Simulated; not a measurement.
## 1T-SnF2 monolayer in a perpendicular field

Aim: how the 1T-SnF2 monolayer screens a field along its normal, and what the field does to its bands. A positive field points along +c.

Calculated with an electronic-structure code; plane-wave DFT, RPBE-D3(BJ), built-in PAW, in the first sound run; inputs show where later runs differ.

Report form: the programs' logs are mostly left out.

## (1) The structure

The cell holds 3 atoms: 2 F and 1 Sn. Cell: a = 2.659 Å, b = 2.659 Å, c = 20.275 Å, α = 90.0°, β = 90.0°, γ = 120.0°. Vacuum lies along c.

## (2) Relaxing the slab

The starting cell is a guess, so the in-plane lattice and the atoms are relaxed first, with the slab cut off from its images along the normal. The program lengthens the vector along the normal by itself, so c and the volume that it reports differ from the typed ones.

File input.yaml:

```yaml
crystal:
  lattice:
    - [2.658653, 0.0, 0.0]
    - [-1.3293265, 2.3024610378, 0.0]
    - [0.0, 0.0, 20.2749637288]
  atoms:
    - { symbol: F, position: [0.6666666667, 0.3333333333, 0.4438972183] }
    - { symbol: Sn, position: [0.0, 0.0, 0.5] }
    - { symbol: F, position: [0.3333333333, 0.6666666667, 0.5561027817] }
  periodic: [true, true, false]
kpoints:
  mp_grid: { grid: [12, 12, 1] }
hamiltonian:
  xc: rpbe
  dispersion: d3bj
scf:
  occupations: { method: fermi_dirac, width: 0.05 }
  convergence: { dr2_threshold: 1.0e-09 }
relax:
  f_tol: 0.004
  max_steps: 90
  cell: {}
output:
  write_potential: true
  write_density: true
  volumetric_format: npy
```

The run is started by

```sh
$ dft run input.yaml --threads 2 --pin off --max-ram 3072MiB --backend cpu --events-out ev --progress --plain --runs-dir out
```

Wall time 4.2 min (2 threads of Arm Neoverse N1, shared host); peak memory 0.56 GiB.

Relaxation path:

```
step  energy less that of the first step (eV)  largest force component (eV/Å)  volume (Å³)
   1                                   0.0000                         16.0198       173.54
   2                                  -5.7133                          8.6834       179.61
   3                                  -8.2481                          2.9426       183.55
   4                                  -9.1392                          1.1452       201.51
   5                                  -9.4669                          0.2288       220.24
   6                                  -9.4948                          0.0171       230.54
   7                                  -9.4962                          0.0033       229.36
  8*                                  -9.8281                          0.0094       229.36
   9                                 -10.0402                          0.1125       249.75
  10                                 -10.1482                          0.0917       270.46
  11                                 -10.1536                          0.0655       288.32
  12                                 -10.1604                          0.0037       284.71
 13*                                 -10.3292                          0.0027       284.71
  14                                 -10.3962                          0.0122       300.02
  15                                 -10.4377                          0.0494       322.64
  16                                 -10.4315                          0.0057       331.99
  17                                 -10.4352                          0.0043       329.20
  18                                 -10.4352                          0.0009       329.15
 19*                                 -10.4998                          0.0045       329.15
  20                                 -10.5076                          0.0028       337.39
  21                                 -10.5062                          0.0004       346.69
 22*                                 -10.5167                          0.0015       346.69
```

Relaxation steps marked * repeat the geometry before them on a plane-wave basis chosen anew for their cell, so energy and pressure can jump there.

The run keeps the 12 symmetry operations that it works with, so distortions that break them were not tested.

```csv
cell as run,before,after,change
a (Å),2.659,3.758,+41.3 %
b (Å),2.659,3.758,+41.3 %
```

The atoms that moved most (Å, along periodic axes as changes of fractional coordinates times the final cell, across vacuum about the mean position):

| atom | dx | dy | dz | length |
| --- | --- | --- | --- | --- |
| F3 | 0.000 | 0.000 | -0.047 | 0.047 |
| F1 | 0.000 | 0.000 | 0.047 | 0.047 |

The relaxed structure:

```xyz
3
Lattice="3.7578 0.0000 0.0000 -1.8789 3.2543 0.0000 0.0000 0.0000 28.3499" Properties=species:S:1:pos:R:3
F     1.8789    1.0848    9.0466
Sn    0.0000    0.0000   10.1375
F     0.0000    2.1696   11.2284
```

Numbers from this step:

```
gap on the k-mesh : 2.409 eV
```

The lattice constant a goes from 2.659 to 3.758 Å.

## (3) Single point, field 0

A sawtooth potential applies the field, turning back in the middle of the vacuum. With the dipole correction the typed value is the field outside the slab. The induced dipole is small, so the SCF threshold is tight.

The cell differs from the one that the last finished run ended in (c 28.350 → 20.182 Å).

File input.yaml:

```yaml
crystal:
  lattice:
    - [3.7577731082, 0.0, 0.0]
    - [-1.8788865541, 3.2543269734, 0.0]
    - [0.0, 0.0, 20.1818482313]
  atoms:
    - { symbol: F, position: [0.6666666667, 0.3333333333, 0.445945282] }
    - { symbol: Sn, position: [0.0, 0.0, 0.5] }
    - { symbol: F, position: [0.3333333333, 0.6666666667, 0.554054718] }
kpoints:
  mp_grid: { grid: [18, 18, 1] }
  band_path:
    path: [[0, 0, 0], [0.5, 0, 0], [0.33333333, 0.33333333, 0], [0, 0, 0]]
    npoints: 16
hamiltonian:
  xc: rpbe
  dispersion: d3bj
scf:
  occupations: { method: fermi_dirac, width: 0.05 }
  convergence: { dr2_threshold: 1.0e-10 }
efield:
  axis: 3
  dipole_correction: true
  ramp_position: 0.97
  ramp_width: 0.06
  amplitude: 0
output:
  dos: { projected: true, e_range: [-6, 5] }
  bader: true
  write_potential: true
  write_density: true
  volumetric_format: npy
  elf: true
```

It took 57 s on 2 threads; peak memory 0.5 GiB; 79 s of CPU time.

This step gave:

| Property | Result |
| --- | --- |
| dipole along the normal | 1.83e-7 e·Å |
| gap along the path | 2.409 eV |
| smallest direct gap along the path | 3.705 eV |
| ionisation energy, upper face | 6.154 eV |
| electron affinity, upper face | 3.745 eV |
| gap, the smaller of path and mesh | 2.409 eV |

Running mean over a fixed 2.5 Å (it still follows the layers) of the planar mean; the ramp of the sawtooth is left out. Electron's electrostatic potential energy less the Fermi level against z:

z (Å), electron's electrostatic potential energy less the Fermi level (eV) and a bar from the least value:
```
     2.84       4.91 ##############################
     3.29       4.91 ##############################
     3.59       4.91 ##############################
     4.04       4.91 ##############################
     4.34       4.91 ##############################
     4.78       4.91 ##############################
     5.23       4.91 ##############################
     5.53       4.91 ##############################
     5.98       4.91 ##############################
     6.43       4.90 ##############################
     6.73       4.87 ##############################
     7.18       4.68 #############################
     7.47       4.16 ###########################
     7.92       2.67 ######################
     8.37       0.86 ################
     8.67      -0.06 #############
     9.12      -1.28 #########
     9.57      -2.86 ###
     9.87      -3.74 
    10.32      -3.74 
    10.61      -2.86 ###
    11.06      -1.28 #########
    11.51      -0.06 #############
    11.81       0.86 ################
    12.26       2.67 ######################
    12.71       4.16 ###########################
    13.01       4.68 #############################
    13.45       4.87 ##############################
    13.75       4.90 ##############################
    14.20       4.91 ##############################
    14.65       4.91 ##############################
    14.95       4.91 ##############################
    15.40       4.91 ##############################
    15.85       4.91 ##############################
    16.15       4.91 ##############################
    16.59       4.91 ##############################
    16.89       4.91 ##############################
    17.34       4.91 ##############################
```

The density of states has structure finer than the step of the table below, so its rows give means over 0.25 eV, whole bins alone (the curve runs from -6 to 3.15 eV). Peaks (eV: height): -5.970: 10.9, -4.870: 17.7, -4.650: 14.7, -4.400: 47.7.

Density of states against energy, zero at the Fermi level of the run, which the smearing sets inside the gap; means over each step:

energy (eV), density of states (states/eV a cell) and a bar:
```
    -5.75        4.9 ##############
    -5.50        3.5 ##########
    -5.25        3.0 ########
    -5.00        4.6 #############
    -4.75        7.6 ######################
    -4.50       10.6 ##############################
    -4.25        0.5 #
    -4.00        0.0 
    -3.75        0.0 
    -3.50        0.0 
    -3.25        0.1 
    -3.00        0.4 #
    -2.75        0.5 #
    -2.50        0.6 ##
    -2.25        0.7 ##
    -2.00        0.9 ###
    -1.75        1.4 ####
    -1.50        2.6 #######
    -1.25        0.9 ###
    -1.00        0.0 
    -0.75        0.0 
    -0.50        0.0 
    -0.25        0.0 
     0.00        0.0 
     0.25        0.0 
     0.50        0.0 
     0.75        0.0 
     1.00        0.0 
     1.25        0.3 #
     1.50        0.4 #
     1.75        0.5 #
     2.00        0.6 ##
     2.25        1.9 #####
     2.50        1.9 #####
     2.75        1.1 ###
     3.00        0.8 ##
```

Projected DOS per atom over height of the atomic layer and energy from the Fermi level. Layers: F Sn F from below.

Ten even steps from '_' (0.0 states/eV) to '@' (4.5 states/eV), each cell a mean:
```
__..__
__--__
__::__
______
______
______
______
______
______
______
______
..::..
______
______
______
______
______
______
@@__@@
++__++
--__--
==..==
```
Columns: height of the atomic layer (Å) from 9 to 11.2; rows upwards: energy from the Fermi level (eV) from -5.96 to 3.13.

The electronic bands at the labelled points (eV, zero at the Fermi level of the run, which the smearing sets inside the gap):

```csv
point,band 11,band 12,band 13,band 14,band 15,band 16,band 17,band 18
Γ,-4.89,-4.89,-4.45,-3.22,1.17,4.42,4.81,5.14
halfway,-4.86,-4.69,-4.39,-2.30,2.11,3.67,5.35,5.62
M,-4.81,-4.65,-4.43,-1.51,2.19,3.75,5.71,6.94
halfway,-5.08,-4.54,-4.41,-1.38,2.65,3.76,4.86,7.28
K,-5.31,-4.44,-4.44,-1.24,3.69,3.69,3.71,8.13
halfway,-4.91,-4.68,-4.39,-2.08,2.42,3.46,5.36,5.61
Γ,-4.89,-4.89,-4.45,-3.22,1.17,4.42,4.81,5.14
```

Valence density in the ca plane at fractional y = 0.000, with atoms of Sn within 0.2 Å of it. It is the smooth field of the valence electrons, not physical close to the nuclei.

Values in units of 1e0 e/Å³, 6 rows by 16 columns, each cell a mean:
```
0.0 0.0 0.0 0.0 0.0 0.0 0.0 0.2 4.9 2.0 0.0 0.0 0.0 0.0 0.0 0.0
0.0 0.0 0.0 0.0 0.0 0.0 0.0 0.1 0.4 0.3 0.0 0.0 0.0 0.0 0.0 0.0
0.0 0.0 0.0 0.0 0.0 0.0 0.0 0.1 0.1 0.1 0.1 0.0 0.0 0.0 0.0 0.0
0.0 0.0 0.0 0.0 0.0 0.0 0.0 0.1 0.1 0.1 0.1 0.0 0.0 0.0 0.0 0.0
0.0 0.0 0.0 0.0 0.0 0.0 0.0 0.1 1.0 0.5 0.0 0.0 0.0 0.0 0.0 0.0
0.0 0.0 0.0 0.0 0.0 0.0 0.0 0.2 7.4 2.9 0.1 0.0 0.0 0.0 0.0 0.0
```
Columns run along c (16.0 Å, from fractional 0.08 to 0.87 of the cell), rows up along a (3.8 Å). Atoms in or near the plane, at fractional coordinates: Sn at (0.50, 0.00).

ELF in the ca plane at fractional y = 0.000, with atoms of Sn within 0.2 Å of it. It is the smooth field of the valence electrons, not physical close to the nuclei.

Ten even steps from '0' (0.00) to '9' (0.40), each cell a mean:
```
00000000000000000014896104996200000000000000
00000000000000000001478768852000000000000000
00000000000000000001235776421100000000000000
00000000000000000124542332344310000000000000
00000000000000000136873112687521000000000000
00000000000000000135763112476420000000000000
00000000000000000012233554332100000000000000
00000000000000000001257888631000000000000000
00000000000000000002688326974100000000000000
00000000000000000015995002998200000000000000
```
Columns run along c (16.0 Å, from fractional 0.08 to 0.87 of the cell), rows up along a (3.8 Å). Atoms in or near the plane, at fractional coordinates: Sn at (0.50, 0.00).

Electrostatic potential energy in the ca plane at fractional y = 0.000, with atoms of Sn within 0.2 Å of it. With pseudopotentials it is smooth inside the atoms' cores, unlike the true potential.

Ten even steps from '0' (-16 eV) to '9' (3 eV), each cell a mean:
```
99999999999999999998612995047899999999999999
99999999999999999998730120168999999999999999
99999999999999999999864112578999999999999999
99999999999999999999987667889999999999999999
99999999999999999999988888899999999999999999
99999999999999999999988777899999999999999999
99999999999999999999876445789999999999999999
99999999999999999998751000378999999999999999
99999999999999999998620672057899999999999999
99999999999999999998504998037899999999999999
```
Columns run along c (16.0 Å, from fractional 0.08 to 0.87 of the cell; values clipped at the 3rd and 97th percentile), rows up along a (3.8 Å). Atoms in or near the plane, at fractional coordinates: Sn at (0.50, 0.00).

The gap is 2.41 eV, with the valence edge 6.15 eV and the conduction edge 3.74 eV under the upper vacuum level.

## (4) Atoms held, field 0.03 V/Å

input.yaml: that of step 3 with these lines changed.

```diff
@@ -25,6 +25,4 @@
   ramp_width: 0.06
-  amplitude: 0
+  amplitude: 0.03
 output:
-  dos: { projected: true, e_range: [-6, 5] }
-  bader: true
   write_potential: true
@@ -32,2 +30 @@
   volumetric_format: npy
-  elf: true
```

The job ended after 46 s (2 threads; peak memory 0.49 GiB; 53 s of CPU time).

The dipole is 0.00571 e·Å, and the gap 2.409 eV.

## (5) Single point, field -0.03 V/Å

input.yaml: that of step 4 with these lines changed.

```diff
@@ -25,3 +25,3 @@
   ramp_width: 0.06
-  amplitude: 0.03
+  amplitude: -0.03
 output:
```

The job ended after 42 s (2 threads; peak memory 0.5 GiB; 52 s of CPU time).

The dipole is -0.00571 e·Å, and the gap 2.409 eV.

## (6) Atoms held, field 0.15 V/Å

input.yaml: that of step 5 with these lines changed.

```diff
@@ -25,3 +25,3 @@
   ramp_width: 0.06
-  amplitude: -0.03
+  amplitude: 0.15
 output:
```

The job ended after 39 s (2 threads; peak memory 0.49 GiB; 53 s of CPU time).

The dipole is 0.0286 e·Å, and the gap 2.408 eV.

## (7) Atoms held, field 0.25 V/Å

input.yaml: that of step 6 with these lines changed.

```diff
@@ -25,3 +25,3 @@
   ramp_width: 0.06
-  amplitude: 0.15
+  amplitude: 0.25
 output:
```

Wall time 42 s (2 threads); peak memory 0.49 GiB.

The dipole is 0.0476 e·Å, and the gap 2.405 eV.

## (8) Atoms held, field -0.25 V/Å

input.yaml: that of step 7 with these lines changed.

```diff
@@ -25,4 +25,6 @@
   ramp_width: 0.06
-  amplitude: 0.25
+  amplitude: -0.25
 output:
+  dos: { projected: true, e_range: [-6, 5] }
+  bader: true
   write_potential: true
@@ -30 +32,2 @@
   volumetric_format: npy
+  elf: true
```

The job ended after 76 s (2 threads; peak memory 0.49 GiB; 82 s of CPU time).

The dipole is -0.0476 e·Å, and the gap 2.405 eV.

## (9) Response, atoms held

This step: plane-wave DFT, RPBE-D3(BJ), built-in PAW; response to a field along the normal, atoms held.

The dipoles give the slope, and the difference of two potentials shows where the field is screened.

This step gave:

- equivalent conductor thickness p/(ε₀AE): 2.816 Å
- distance between the outer atoms: 2.182 Å

Dipole of the cell against applied field:

```
applied field (V/Å)  dipole of the cell (e·Å)
             -0.250                   -0.0476
             -0.030                  -0.00571
              0.000                    1.8e-7
              0.030                   0.00571
              0.150                    0.0286
              0.250                    0.0476
```

Local field over the applied field, running mean. From the potentials at -0.03 and 0.03 V/Å; running mean over 2.5 Å. Local field over applied field against z:

```
z (Å)  local field over applied field
 4.04                           1.000
 4.34                           1.000
 4.63                           1.000
 5.08                           0.999
 5.38                           0.999
 5.68                           0.997
 5.98                           0.994
 6.28                           0.988
 6.73                           0.969
 7.03                           0.942
 7.33                           0.899
 7.62                           0.839
 7.92                           0.761
 8.22                           0.664
 8.67                           0.508
 8.97                           0.408
 9.27                           0.315
 9.57                           0.238
 9.87                           0.192
10.32                           0.192
10.61                           0.238
10.91                           0.315
11.21                           0.408
11.51                           0.508
11.96                           0.664
12.26                           0.761
12.56                           0.839
12.86                           0.899
13.16                           0.942
13.45                           0.969
13.90                           0.988
14.20                           0.994
14.50                           0.997
14.80                           0.999
15.10                           0.999
15.55                           1.000
15.85                           1.000
16.15                           1.000
```

Electrons, planar mean, per unit field. The induced electron density by z:

```csv
z (Å),induced electron density (e/Å³ per V/Å)
4.04,1.3e-7
4.48,4.6e-7
4.93,1.5e-6
5.23,3.2e-6
5.68,1.1e-5
6.13,3.3e-5
6.58,1.0e-4
7.03,2.8e-4
7.33,5.2e-4
7.77,0.00124
8.22,0.00252
8.67,0.00235
9.12,0.00366
9.42,0.00168
9.87,-8.0e-5
10.32,8.0e-5
10.76,-0.00168
11.06,-0.00366
11.51,-0.00235
11.96,-0.00252
12.41,-0.00124
12.86,-5.2e-4
13.16,-2.8e-4
13.60,-1.0e-4
14.05,-3.3e-5
14.50,-1.1e-5
14.95,-3.2e-6
15.25,-1.5e-6
15.70,-4.6e-7
16.15,-1.3e-7
```

The smaller of the gaps on the path and on the k-mesh, counted as 0 under 0.03 eV. The gap stays at 2.41 eV for applied field from -0.25 to 0.25 V/Å.

By hand: between -0.03 and 0.03 V/Å the dipole changes by 0.01142 e·Å, a slope of 0.1903 e·Å²/V. A perfect conductor of thickness t has p = ε₀AEt, so t = 180.95 × 0.1903 / 12.229 = 2.82 Å (e/ε₀ = 180.95 V·Å, A in Å²).

The induced dipole is that of a conductor 2.82 Å thick.

## (10) With spin-orbit coupling, k-mesh 12×12×1

This step: plane-wave DFT, PBE, fully relativistic PAW with spin-orbit coupling.

Heavy atoms split their bands by spin-orbit coupling, so this run uses fully relativistic files and two-component states.

File input.yaml:

```yaml
crystal:
  lattice:
    - [3.7577731082, 0.0, 0.0]
    - [-1.8788865541, 3.2543269734, 0.0]
    - [0.0, 0.0, 20.1818482313]
  atoms:
    - { symbol: F, position: [0.6666666667, 0.3333333333, 0.445945282] }
    - { symbol: Sn, position: [0.0, 0.0, 0.5] }
    - { symbol: F, position: [0.3333333333, 0.6666666667, 0.554054718] }
kpoints:
  mp_grid: { grid: [12, 12, 1] }
  band_path: { path: [[0, 0, 0], [0.12, 0, 0]], npoints: 24 }
hamiltonian:
  xc: pbe
  pseudopotentials: { kind: paw_fr }
magnetization:
  noncollinear: true
  spin_orbit: true
scf:
  occupations: { method: fermi_dirac, width: 0.05 }
  convergence: { dr2_threshold: 1.0e-09 }
efield:
  axis: 3
  dipole_correction: true
  ramp_position: 0.97
  ramp_width: 0.06
  amplitude: 0
output:
  write_potential: true
  write_density: true
  volumetric_format: npy
```

Wall time 2.3 min (2 threads); peak memory 0.93 GiB.

Numbers from this step:

```yaml
gap_on_the_k_mesh: 2.327 eV
dipole_along_the_normal: -2.84e-6 e·Å
gap_along_the_path: 4.029 eV
smallest_direct_gap_along_the_path: 4.298 eV
ionisation_energy_upper_face: 6.315 eV
electron_affinity_upper_face: 3.989 eV
gap_the_smaller_of_path_and_mesh: 2.327 eV
```

[end of part 1 of 2]

[Logs are printed without paths, hosts, clocks, repeated set-up lines and the standing remarks that a program may print on its own settings, such as how far it seeks lower states.]

[Hosts, paths, dates, database ids (printed as entryN), source tags and the programs' standing remarks are cut or masked in the printed files.]

[Maps of the electrostatic potential energy from the program leave out the sawtooth potential of an applied field or a dipole correction, so their vacuum need not be flat; planar profiles and work functions include it.]
